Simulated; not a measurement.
# Calculated records

```
! title: How Au(111) screens a field
! method: plane-wave DFT, PBE, built-in PAW (and 1 further level or step)
! program: unnamed code
! settings of one run: cutoff 420 eV, 24×24×1 k-mesh, Fermi-Dirac occupations, smearing width 0.1 eV, metal Au, face 111, 7 layers
! cost: 10 runs, 6.4 min in all on 4 threads of Intel Xeon Platinum 8488C (Sapphire Rapids), shared host (the runs of this entry)
! notes: The program’s warnings: xc potential rough in thin density. The atoms are held at bulk positions with the tabulated experimental lattice constant.
! work function: 5.14 eV
! image plane, upper face: 1.50 Å
! induced electrons on the upper face over ε₀E: -1.00
! equivalent conductor thickness p/(ε₀AE): 17.2 Å
! inner field over outer field: -4.7e-4
CELL_PARAMETERS angstrom
2.88500 0.00000 0.00000
1.44250 2.49848 0.00000
0.00000 0.00000 32.13353
ATOMIC_POSITIONS crystal
Au 0.00000 0.00000 0.28008
Au 0.33333 0.33333 0.35339
Au 0.66667 0.66667 0.42669
Au 0.00000 0.00000 0.50000
Au 0.33333 0.33333 0.57331
Au 0.66667 0.66667 0.64661
Au 0.00000 0.00000 0.71992
```

[Logs are printed without paths, hosts, clocks, repeated set-up lines and the standing remarks that a program may print on its own settings, such as how far it seeks lower states.]

[Hosts, paths, dates, database ids (printed as entryN), source tags and the programs' standing remarks are cut or masked in the printed files.]

[Maps of the electrostatic potential energy from the program leave out the sawtooth potential of an applied field or a dipole correction, so their vacuum need not be flat; planar profiles and work functions include it.]
